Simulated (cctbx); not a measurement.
# Diagnosing a refinement

Cell a = 3.9860 Å, b = 3.9860 Å, c = 10.2840 Å, α = 90.00°, β = 90.00°, γ = 90.00°; space group I4mm (no. 107).

The data are simulated with cctbx, not measured: synchrotron X-rays, λ = 0.4959 Å, to d = 0.77 Å, 70 % of the full sphere, strongest reflection 40000 counts, noise from counting, a 1.5 % proportional error and a noise floor of 8 counts (s.d.); no absorption.

An anisotropic refinement with weights 1/σ² prints:

```text
Rint 0.014, 143 unique reflections to 0.77 A
cycle     R1     wR2    GooF  max shift (A)
   1  0.0209  0.0536   4.009   0.00157
   2  0.0206  0.0526   3.936   0.00000
final R1 0.0206 wR2 0.0526 GooF 3.936  parameters 13  data/parameter 11.0
atom        x        y        z      Ueq    occ   su(xyz)  su(Uiso or U11)
Gd1    0.00000  0.00000  0.88896   0.0032  1.000  0.00007  0.0003
Ag1    0.50000  0.50000  0.98816   0.0050  1.000  0.00016  0.0008
Fe1    0.50000  0.50000  0.76563   0.0030  1.000  0.00034  0.0013
Fe2    0.50000  0.00000  0.63456   0.0054  1.000  0.00043  0.0016
Flack x: 0.977(18)
Hooft y: 1.018(24)  Bijvoet pairs: 66
difference map: max 0.50 min -0.42 rms 0.09
Q1    0.0000  0.5000  0.3697    4    0.50  2.00 A from Gd1
Q2    0.0000  0.0000  0.8795    2    0.49  0.10 A from Gd1
Q3    0.0000  0.0000  0.9884    2    0.42  1.02 A from Gd1
Q4    0.0000  0.2061  0.3758    8    0.36  1.40 A from Fe1
Q5    0.0000  0.0000  0.2847    2    0.36  0.20 A from Fe1
Q6    0.0000  0.0000  0.5122    2    0.31  0.25 A from Ag1
```

**Question.** Can this result stand? If not, what is the likely fault?

Mend it. The fault: the structure inverted. Against the right model at the same level, R1 goes from 0.0057 to 0.0206 and GooF from 0.91 to 3.94. Only the Bijvoet differences see the inversion, so R1 moves little while x goes to 1 − x. Flack x = 0.977 with s.u. 0.018: x is within 3 s.u. of 1: the model is inverted.

The compound is GdFe3Ag. The right model at the same level gives:

```text
Rint 0.014, 143 unique reflections to 0.77 A
cycle     R1     wR2    GooF  max shift (A)
   1  0.0060  0.0132   0.988   0.00010
   2  0.0057  0.0122   0.913   0.00000
final R1 0.0057 wR2 0.0122 GooF 0.913  parameters 13  data/parameter 11.0
atom        x        y        z      Ueq    occ   su(xyz)  su(Uiso or U11)
Gd1    0.00000  0.00000  0.11108   0.0033  1.000  0.00002  0.0001
Ag1    0.50000  0.50000  0.01169   0.0041  1.000  0.00004  0.0002
Fe1    0.50000  0.50000  0.23451   0.0041  1.000  0.00008  0.0003
Fe2    0.50000  0.00000  0.36554   0.0053  1.000  0.00010  0.0003
Flack x: 0.009(15)
Hooft y: -0.009(24)  Bijvoet pairs: 66
difference map: max 0.25 min -0.19 rms 0.07
Q1    0.0000  0.2192  0.6171    8    0.26  1.39 A from Ag1
Q2    0.0000  0.5000  0.0195    4    0.23  1.58 A from Fe2
Q3    0.0000  0.5000  0.1054    4    0.22  1.99 A from Gd1
Q4    0.0000  0.0000  0.8866    2    0.19  1.56 A from Fe1
Q5    0.0000  0.2434  0.9928    8    0.19  1.56 A from Gd1
Q6    0.0000  0.0000  0.3146    2    0.19  2.03 A from Ag1
```

The model was made for the exercise: a known structure type with other elements put in, its volume estimated, not relaxed; displacement parameters are assumed.

What the underlying runs cost (cctbx, GdFe3Ag), all on 1 thread of Arm Neoverse V2, shared host:

| run | wall time |
| --- | --- |
| refinement | 0.4 s |
| refinement (altered settings) | 0.38 s |

[Middle refinement cycles are left out of these outputs.]

[Logs are printed without paths, hosts, clocks, repeated set-up lines and the standing remarks that a program may print on its own settings, such as how far it seeks lower states.]
